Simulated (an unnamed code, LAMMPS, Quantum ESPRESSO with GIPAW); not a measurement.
# Melt-quench, DFT and GIPAW on a model aluminophosphate glass, part 2 of 3

LAMMPS, the unnamed code and Quantum ESPRESSO with GIPAW; PBEsol.

So far: Making the glass; DFT relaxation.

## Step 2: DFT relaxation (continued)

Level of this step: DFT, PBEsol, plane waves, PAW, scalar-relativistic, relaxation; PAW set soft_1 (unnamed code).

Step by step (22 of 46):

```
step  energy less that of the first step (eV)  largest force component (eV/Å)  pressure (GPa)  volume (Å³)
   1                                   0.0000                          2.3019            0.64       645.86
   3                                  -2.6379                          1.2934            0.84       625.82
   5                                  -3.2428                          0.7993            0.05       625.59
   7                                  -3.4241                          0.5517           -0.04       626.52
  10                                  -3.5243                          0.2769            0.05       623.98
  12                                  -3.5562                          0.0936           -0.12       625.85
  14                                  -3.5595                          0.1452           -0.02       626.05
  16                                  -3.5654                          0.0490            0.01       625.69
  18                                  -3.5503                          0.3742           -0.42       625.68
  20                                  -3.5864                          0.1410            0.01       626.72
  22                                  -3.5934                          0.1075           -0.03       627.76
  25                                  -3.7022                          0.3744           -0.39       632.43
  27                                  -3.7772                          0.1537            0.14       630.38
  29                                  -3.8312                          0.2050           -0.20       627.52
  31                                  -3.8603                          0.1721           -0.15       626.68
  33                                  -3.9759                          0.2876           -0.09       623.51
  35                                  -3.9998                          0.1282           -0.07       623.63
  37                                  -4.0065                          0.1130           -0.13       624.42
  40                                  -4.0246                          0.0316           -0.01       623.15
  42                                  -4.0689                          0.1886            0.10       624.68
  44                                  -4.0935                          0.0827           -0.02       625.58
 46*                                  -4.1036                          0.0291            0.01       625.43
```

Relaxation steps marked * repeat the geometry before them on a plane-wave basis chosen anew for their cell, so energy and pressure can jump there. Other such steps can lie between the rows shown. Relaxation steps 10, 18, 26, 30, 34, 37, 42 were tried and not accepted.

```
     cell as run  before  after  change
           a (Å)   8.644  8.350  -3.4 %
           b (Å)   8.644  9.084  +5.1 %
           c (Å)   8.644  8.303  -3.9 %
           α (°)   90.00  87.23  -3.1 %
           β (°)   90.00  90.28  +0.3 %
           γ (°)   90.00  83.82  -6.9 %
volume (Å³/atom)   13.18  12.76  -3.2 %
```

The atoms that moved most (Å, as changes of fractional coordinates times the final cell):

```
atom      dx      dy      dz  length
 O28   1.112   0.044   0.077   1.116
 O27  -0.011   0.891   0.639   1.097
 O39   0.100   0.144   0.986   1.001
Ca16  -0.001   0.757   0.312   0.818
 O19   0.504   0.537  -0.217   0.768
 O35   0.261   0.316   0.592   0.720
 O44  -0.192  -0.678   0.031   0.705
 O21  -0.176   0.602  -0.280   0.687
```

## Step 3: Electric field gradients

Nuclei with spin above ½ feel the field gradient, which sets the width and offset of their lines. It is a ground-state property, so one SCF run gives it.

This step: DFT, PBEsol, plane waves, PAW, scalar-relativistic, field gradients; PAW set soft_1, on the relaxed atoms.

input.yaml reads:

```yaml
crystal:
  lattice:
    - [8.33677802, 0.46942982, -0.02625533]
    - [0.46942982, 9.06975463, 0.21051211]
    - [-0.02625533, 0.21051211, 8.30071586]
  atoms:
    - { symbol: P, position: [0.45379318, 0.90224314, 0.55204736] }
    - { symbol: P, position: [0.51987112, 0.1749158, 0.0942593] }
[... 41 atom lines left out ...]
    - { symbol: O, position: [0.58488294, -0.04879745, 0.65466104] }
    - { symbol: O, position: [0.94667669, 0.45096513, 0.83836234] }
    - { symbol: O, position: [0.08137555, 0.17260117, 0.39816168] }
    - { symbol: O, position: [0.21913202, 0.54688994, 0.64485435] }
    - { symbol: O, position: [0.40163773, 0.00700018, 0.40843779] }
    - { symbol: O, position: [0.68257188, 0.55924568, 0.32335789] }
  symmetry: { detect: false }
kpoints:
  mp_grid: { grid: [2, 2, 2] }
scf:
  occupations: { method: fixed }
hamiltonian:
  xc: pbesol
  pseudopotentials:
    kind: paw
    frozen_core: stored
    paw: { folder: soft_1 }
    xc_functional: pbe
output:
  forces: true
  stress: true
  efg: { quadrupole_moments_barn: { Al: 0.1466, Ca: -0.0408, O: -0.02558 } }
  write_density: true
  write_potential: true
  elf: true
  volumetric_format: npy
```

Run with:

```console
dft run input.yaml --threads 4 --pin off --max-ram 14336MiB --backend cpu --events-out ev --progress --plain --runs-dir out
```

Numbers of over 12 decimals in the logs are rounded to 6 here.

What it wrote:

```text
[... set-up, SCF cycles and energies left out ...]
--- PAW observables at the nuclei: V_zz in 10²¹ V/m², potentials from the cell's mean, atoms counted from 1 ---
  atom   1  P  V_zz =    +4.499377   η = 0.9640   by run symmetry: not_imposed
            electrostatic potential = -1487.804905 V   contact ρ = none
  atom   2  P  V_zz =    +2.149206   η = 0.7681   by run symmetry: not_imposed
            electrostatic potential = -1488.344809 V   contact ρ = none
  atom   3  P  V_zz =    +4.274398   η = 0.8782   by run symmetry: not_imposed
            electrostatic potential = -1488.970963 V   contact ρ = none
  atom   4  P  V_zz =    +1.544688   η = 0.2306   by run symmetry: not_imposed
            electrostatic potential = -1487.851538 V   contact ρ = none
  atom   5  P  V_zz =    -1.581221   η = 0.7465   by run symmetry: not_imposed
            electrostatic potential = -1488.701691 V   contact ρ = none
  atom   6  P  V_zz =    -1.442566   η = 0.4585   by run symmetry: not_imposed
            electrostatic potential = -1488.236336 V   contact ρ = none
  atom   7  P  V_zz =    -3.059771   η = 0.2225   by run symmetry: not_imposed
            electrostatic potential = -1488.653421 V   contact ρ = none
  atom   8  P  V_zz =    +4.071671   η = 0.5160   by run symmetry: not_imposed
            electrostatic potential = -1487.494862 V   contact ρ = none
  atom   9  Al V_zz =    +1.087985   η = 0.6259   by run symmetry: not_imposed   C_q = +3.8567 MHz
            electrostatic potential = -1226.365351 V   contact ρ = none
  atom  10  Al V_zz =    +2.205438   η = 0.8585   by run symmetry: not_imposed   C_q = +7.8178 MHz
            electrostatic potential = -1226.386742 V   contact ρ = none
  atom  11  Al V_zz =    +0.678477   η = 0.1016   by run symmetry: not_imposed   C_q = +2.4050 MHz
            electrostatic potential = -1226.129507 V   contact ρ = none
  atom  12  Al V_zz =    -3.682329   η = 0.2424   by run symmetry: not_imposed   C_q = -13.0530 MHz
            electrostatic potential = -1226.394630 V   contact ρ = none
  atom  13  Al V_zz =    -4.209192   η = 0.3299   by run symmetry: not_imposed   C_q = -14.9206 MHz
            electrostatic potential = -1226.105637 V   contact ρ = none
  atom  14  Al V_zz =    -2.428207   η = 0.8740   by run symmetry: not_imposed   C_q = -8.6074 MHz
            electrostatic potential = -1225.909519 V   contact ρ = none
  atom  15  Ca V_zz =    -6.079788   η = 0.6650   by run symmetry: not_imposed   C_q = +5.9980 MHz
            electrostatic potential = -2212.170211 V   contact ρ = none
  atom  16  Ca V_zz =    -3.548726   η = 0.3114   by run symmetry: not_imposed   C_q = +3.5010 MHz
            electrostatic potential = -2212.368968 V   contact ρ = none
  atom  17  Ca V_zz =    -2.686704   η = 0.7249   by run symmetry: not_imposed   C_q = +2.6505 MHz
            electrostatic potential = -2212.716069 V   contact ρ = none
  atom  18  O  V_zz =    +7.984102   η = 0.3859   by run symmetry: not_imposed   C_q = -4.9383 MHz
            electrostatic potential = -619.713930 V   contact ρ = none
  atom  19  O  V_zz =   +10.449365   η = 0.3082   by run symmetry: not_imposed   C_q = -6.4632 MHz
            electrostatic potential = -619.491373 V   contact ρ = none
  atom  20  O  V_zz =    +9.645005   η = 0.4017   by run symmetry: not_imposed   C_q = -5.9656 MHz
            electrostatic potential = -618.837268 V   contact ρ = none
  atom  21  O  V_zz =   +10.559843   η = 0.2712   by run symmetry: not_imposed   C_q = -6.5315 MHz
            electrostatic potential = -619.063642 V   contact ρ = none
  atom  22  O  V_zz =    +9.902103   η = 0.1549   by run symmetry: not_imposed   C_q = -6.1247 MHz
            electrostatic potential = -620.489707 V   contact ρ = none
  atom  23  O  V_zz =   +10.457908   η = 0.2705   by run symmetry: not_imposed   C_q = -6.4684 MHz
            electrostatic potential = -619.335229 V   contact ρ = none
  atom  24  O  V_zz =   +10.325015   η = 0.1860   by run symmetry: not_imposed   C_q = -6.3862 MHz
            electrostatic potential = -619.541617 V   contact ρ = none
  atom  25  O  V_zz =   +10.814054   η = 0.0603   by run symmetry: not_imposed   C_q = -6.6887 MHz
[...]
atom  26  O  V_zz =    +9.700073   η = 0.2285   by run symmetry: not_imposed   C_q = -5.9997 MHz
[...]
atom  27  O  V_zz =   +10.188938   η = 0.2975   by run symmetry: not_imposed   C_q = -6.3021 MHz
[...]
atom  28  O  V_zz =    +8.501762   η = 0.1986   by run symmetry: not_imposed   C_q = -5.2585 MHz
[...]
atom  29  O  V_zz =    +9.708932   η = 0.6223   by run symmetry: not_imposed   C_q = -6.0052 MHz
[...]
atom  30  O  V_zz =   +10.213230   η = 0.4300   by run symmetry: not_imposed   C_q = -6.3171 MHz
[...]
atom  31  O  V_zz =   +10.489930   η = 0.3791   by run symmetry: not_imposed   C_q = -6.4882 MHz
[...]
atom  32  O  V_zz =    +9.067430   η = 0.1796   by run symmetry: not_imposed   C_q = -5.6084 MHz
[...]
atom  33  O  V_zz =    +8.763382   η = 0.0703   by run symmetry: not_imposed   C_q = -5.4203 MHz
[...]
atom  34  O  V_zz =   +13.491735   η = 0.5196   by run symmetry: not_imposed   C_q = -8.3449 MHz
[...]
atom  35  O  V_zz =   +10.384436   η = 0.1658   by run symmetry: not_imposed   C_q = -6.4230 MHz
[...]
atom  36  O  V_zz =    -2.770972   η = 0.5328   by run symmetry: not_imposed   C_q = +1.7139 MHz
[...]
atom  37  O  V_zz =    +8.992047   η = 0.4890   by run symmetry: not_imposed   C_q = -5.5618 MHz
[...]
atom  38  O  V_zz =    +9.182027   η = 0.7192   by run symmetry: not_imposed   C_q = -5.6793 MHz
[...]
atom  39  O  V_zz =    +9.153201   η = 0.6352   by run symmetry: not_imposed   C_q = -5.6615 MHz
[...]
atom  40  O  V_zz =    +9.394707   η = 0.5850   by run symmetry: not_imposed   C_q = -5.8108 MHz
[...]
atom  41  O  V_zz =    +9.714706   η = 0.5010   by run symmetry: not_imposed   C_q = -6.0088 MHz
[...]
atom  42  O  V_zz =   +11.478533   η = 0.1953   by run symmetry: not_imposed   C_q = -7.0997 MHz
            electrostatic potential = -620.008818 V   contact ρ = none
  atom  43  O  V_zz =   +11.937157   η = 0.1722   by run symmetry: not_imposed   C_q = -7.3834 MHz
            electrostatic potential = -619.741745 V   contact ρ = none
  atom  44  O  V_zz =    +8.527918   η = 0.3112   by run symmetry: not_imposed   C_q = -5.2747 MHz
            electrostatic potential = -619.623280 V   contact ρ = none
  atom  45  O  V_zz =   +10.350790   η = 0.5184   by run symmetry: not_imposed   C_q = -6.4022 MHz
            electrostatic potential = -619.487955 V   contact ρ = none
  atom  46  O  V_zz =   +12.393881   η = 0.1786   by run symmetry: not_imposed   C_q = -7.6659 MHz
            electrostatic potential = -619.633754 V   contact ρ = none
  atom  47  O  V_zz =    +9.253674   η = 0.6622   by run symmetry: not_imposed   C_q = -5.7236 MHz
            electrostatic potential = -619.274174 V   contact ρ = none
  atom  48  O  V_zz =   +10.494992   η = 0.0740   by run symmetry: not_imposed   C_q = -6.4914 MHz
            electrostatic potential = -619.185000 V   contact ρ = none
  atom  49  O  V_zz =   +11.286830   η = 0.1233   by run symmetry: not_imposed   C_q = -6.9811 MHz
            electrostatic potential = -619.219296 V   contact ρ = none
--- Band table (eV; the first three rows and the last of 8) ---
[...]
```

Wall time 44 s (4 threads of Arm Neoverse V1, shared host); peak memory 2.6 GiB.

The largest coupling is 14.9 MHz, on Al13 (Al[5]).

## Step 4: The SCF step for GIPAW

The magnetic response is built on the occupied wave functions of its own program, converged tightly since errors pass straight into the currents. One k-point at (¼, ¼, ¼) stands for the zone, which converges faster than Γ at the same cost.

A patched development version of Quantum ESPRESSO. The PAW files were made with ld1.x from the pslibrary 1.0.0 recipes, with GIPAW reconstruction switched on.

scf.in reads:

```
&control
  calculation = 'scf'
  prefix = 'x'
  outdir = './tmp/'
  pseudo_dir = './'
/
&system
  ibrav = 0
  nat = 49
  ntyp = 4
  ecutwfc = 50
  ecutrho = 330
  nbnd = 140
  nosym = .true.
/
&electrons
  conv_thr = 1.0d-09
  mixing_beta = 0.7
  electron_maxstep = 100
/
ATOMIC_SPECIES
  P 30.974 P.pbesol-n-kjpaw_psl.1.0.0-gipaw.UPF
  Al 26.982 Al.pbesol-n-kjpaw_psl.1.0.0-gipaw.UPF
  Ca 40.078 Ca.pbesol-spn-kjpaw_psl.1.0.0-gipaw.UPF
  O 15.999 O.pbesol-n-kjpaw_psl.1.0.0-gipaw.UPF
CELL_PARAMETERS angstrom
  8.33677802 0.46942982 -0.02625533
  0.46942982 9.06975463 0.21051211
  -0.02625533 0.21051211 8.30071586
ATOMIC_POSITIONS crystal
  P 0.45379318 0.90224314 0.55204736
  P 0.51987112 0.17491580 0.09425930
  P 0.32898727 0.41460418 0.56120141
  P 0.08433049 0.82936249 0.09424194
  P 0.93492311 0.25184389 0.48494226
  P 0.52087114 0.63991302 1.00472687
  P 1.02961574 0.35530555 0.98335318
  P 0.69093004 0.67824727 0.44089146
  Al 0.72002351 0.39699444 0.21245203
  Al 0.24258921 0.52333910 0.19291738
  Al 0.72880436 0.87192559 0.15112292
  Al 0.99112039 0.55694099 0.65858796
  Al 0.23291385 0.72308022 0.76409236
  Al 0.23081134 0.07509610 0.29056372
  Ca 0.84534079 0.93335370 0.73664850
  Ca 0.68730357 0.36532407 0.76382386
  Ca 0.29266344 0.10066566 0.83180007
  O 0.53894124 0.19723604 0.91089452
  O 0.18850995 0.41931937 0.03079598
  O 0.76699621 0.80835068 0.35387121
  O 0.60174612 0.78414322 0.02737051
  O 0.78435646 0.26649203 0.37691435
  O 0.08457855 0.67261722 0.17210123
  O 0.43033394 0.64955364 0.84301632
  O 0.12962090 0.93102408 0.22360255
  O 0.77473363 0.63409030 0.60187111
  O 0.40450293 0.62414699 0.14510432
  O 1.06398240 0.19500336 0.94063199
  O 0.90633876 0.87854195 0.03517159
  O 0.34655034 0.12722924 0.11946990
  O 0.91391466 0.37055426 0.12516711
  O 0.28685006 0.26877246 0.63583411
  O 0.50387476 0.43825572 0.58322624
  O 0.50940933 0.74314276 0.47988714
  O 0.64824299 0.05324249 0.15987132
  O 0.02243548 0.73827997 0.72076526
  O 0.89349241 0.16340332 0.64038040
  O 0.53470798 0.31359558 0.18658405
  O 0.65145532 0.50658537 1.00513945
  O 0.30025068 0.88045539 0.64996957
  O 0.19373289 0.84302332 0.94645558
  O 0.97126780 0.40968155 0.52378669
  O 0.27429686 0.43484982 0.38089883
  O 0.58488294 -0.04879745 0.65466104
  O 0.94667669 0.45096513 0.83836234
  O 0.08137555 0.17260117 0.39816168
  O 0.21913202 0.54688994 0.64485435
  O 0.40163773 0.00700018 0.40843779
  O 0.68257188 0.55924568 0.32335789
K_POINTS crystal
  1
  0.25 0.25 0.25 1
```

Run with:

```console
mpirun -np 4 pw.x -in scf.in > scf.out
```

What it wrote:

```text
bravais-lattice index     =            0
     lattice parameter (alat)  =      15.7793  a.u.
     unit-cell volume          =    4220.5978 (a.u.)^3
     number of atoms/cell      =           49
     number of atomic types    =            4
     number of electrons       =       280.00
     number of Kohn-Sham states=          140
     kinetic-energy cutoff     =      50.0000  Ry
     charge density cutoff     =     330.0000  Ry
     scf convergence threshold =      1.0E-09
     mixing beta               =       0.7000
     number of iterations used =            8  plain     mixing
     Exchange-correlation= SLA-PW-PSX-PSC
                           (   1   4  10   8   0   0   0)
[...]
P                 5.00    30.97400     P ( 1.00)
     Al                3.00    26.98200     Al( 1.00)
     Ca               10.00    40.07800     Ca( 1.00)
     O                 6.00    15.99900     O ( 1.00)

     No symmetry found
[...]
number of k points=     1
[...]
Dense  grid:   427335 G-vectors     FFT dimensions: (  96, 100,  96)

     Smooth grid:   201619 G-vectors     FFT dimensions: (  72,  80,  72)

     Check: negative core charge=   -0.000003

     Initial potential from superposition of free atoms

     starting charge     279.9718, renormalised to     280.0000
     Starting wfcs are  208 randomized atomic wfcs

     Self-consistent Calculation

     iteration #  1     ecut=    50.00 Ry     beta= 0.70
     Davidson diagonalization with overlap
     ethr =  1.00E-02,  avg # of iterations =  2.0

     total energy              =   -2371.88006125 Ry
     estimated scf accuracy    <      15.87001918 Ry

     iteration #  2     ecut=    50.00 Ry     beta= 0.70
     Davidson diagonalization with overlap
     ethr =  5.67E-03,  avg # of iterations =  7.0

     total energy              =   -2381.98030733 Ry
     estimated scf accuracy    <       4.01460335 Ry

     iteration #  3     ecut=    50.00 Ry     beta= 0.70
     Davidson diagonalization with overlap
     ethr =  1.43E-03,  avg # of iterations =  5.0

     total energy              =   -2383.23557753 Ry
     estimated scf accuracy    <       2.38864597 Ry

     iteration #  4     ecut=    50.00 Ry     beta= 0.70
     Davidson diagonalization with overlap
     ethr =  8.53E-04,  avg # of iterations =  2.0

     total energy              =   -2382.66643472 Ry
     estimated scf accuracy    <       1.06039828 Ry

     iteration #  5     ecut=    50.00 Ry     beta= 0.70
     Davidson diagonalization with overlap
     ethr =  3.79E-04,  avg # of iterations =  5.0

     total energy              =   -2383.30995367 Ry
     estimated scf accuracy    <       0.27256933 Ry

     iteration #  6     ecut=    50.00 Ry     beta= 0.70
     Davidson diagonalization with overlap
     ethr =  9.73E-05,  avg # of iterations =  5.0

     total energy              =   -2383.23505349 Ry
     estimated scf accuracy    <       0.19580841 Ry

[...]
total energy              =   -2383.31889201 Ry
[...]
iteration # 32     ecut=    50.00 Ry     beta= 0.70
     Davidson diagonalization with overlap
     ethr =  5.02E-12,  avg # of iterations =  1.0

     total energy              =   -2383.31889200 Ry
     estimated scf accuracy    <       0.00000001 Ry

     iteration # 33     ecut=    50.00 Ry     beta= 0.70
     Davidson diagonalization with overlap
     ethr =  4.42E-12,  avg # of iterations =  2.0

     total energy              =   -2383.31889200 Ry
     estimated scf accuracy    <          2.7E-09 Ry

     iteration # 34     ecut=    50.00 Ry     beta= 0.70
     Davidson diagonalization with overlap
     ethr =  9.78E-13,  avg # of iterations =  7.0

     End of self-consistent calculation
     [one-electron energies left out]

!    total energy              =   -2383.31889200 Ry
     total all-electron energy =    -17255.504322 Ry
     estimated scf accuracy    <          3.1E-10 Ry

     The total energy is the sum of the following terms:
     one-electron contribution =    -651.01848751 Ry
     hartree contribution      =     480.82100760 Ry
     xc contribution           =    -327.69517603 Ry
     ewald contribution        =    -888.08759099 Ry
     one-center paw contrib.   =    -997.33864508 Ry

     convergence has been achieved in  34 iterations
[...]
JOB DONE.
```

[end of part 2 of 3]

[Banner, clock, file and message-heading lines were taken out of the pw.x and gipaw.x logs.]

[Logs are printed without paths, hosts, clocks, repeated set-up lines and the standing remarks that a program may print on its own settings, such as how far it seeks lower states.]

[Hosts, paths, dates, database ids (printed as entryN), source tags and the programs' standing remarks are cut or masked in the printed files.]

[Where a shifted k mesh is named, it is that of the shielding runs; field gradients and relaxations by the unnamed code can have run on the unshifted mesh.]

[This study's Quantum ESPRESSO runs used a patched development version (8.0dev).]
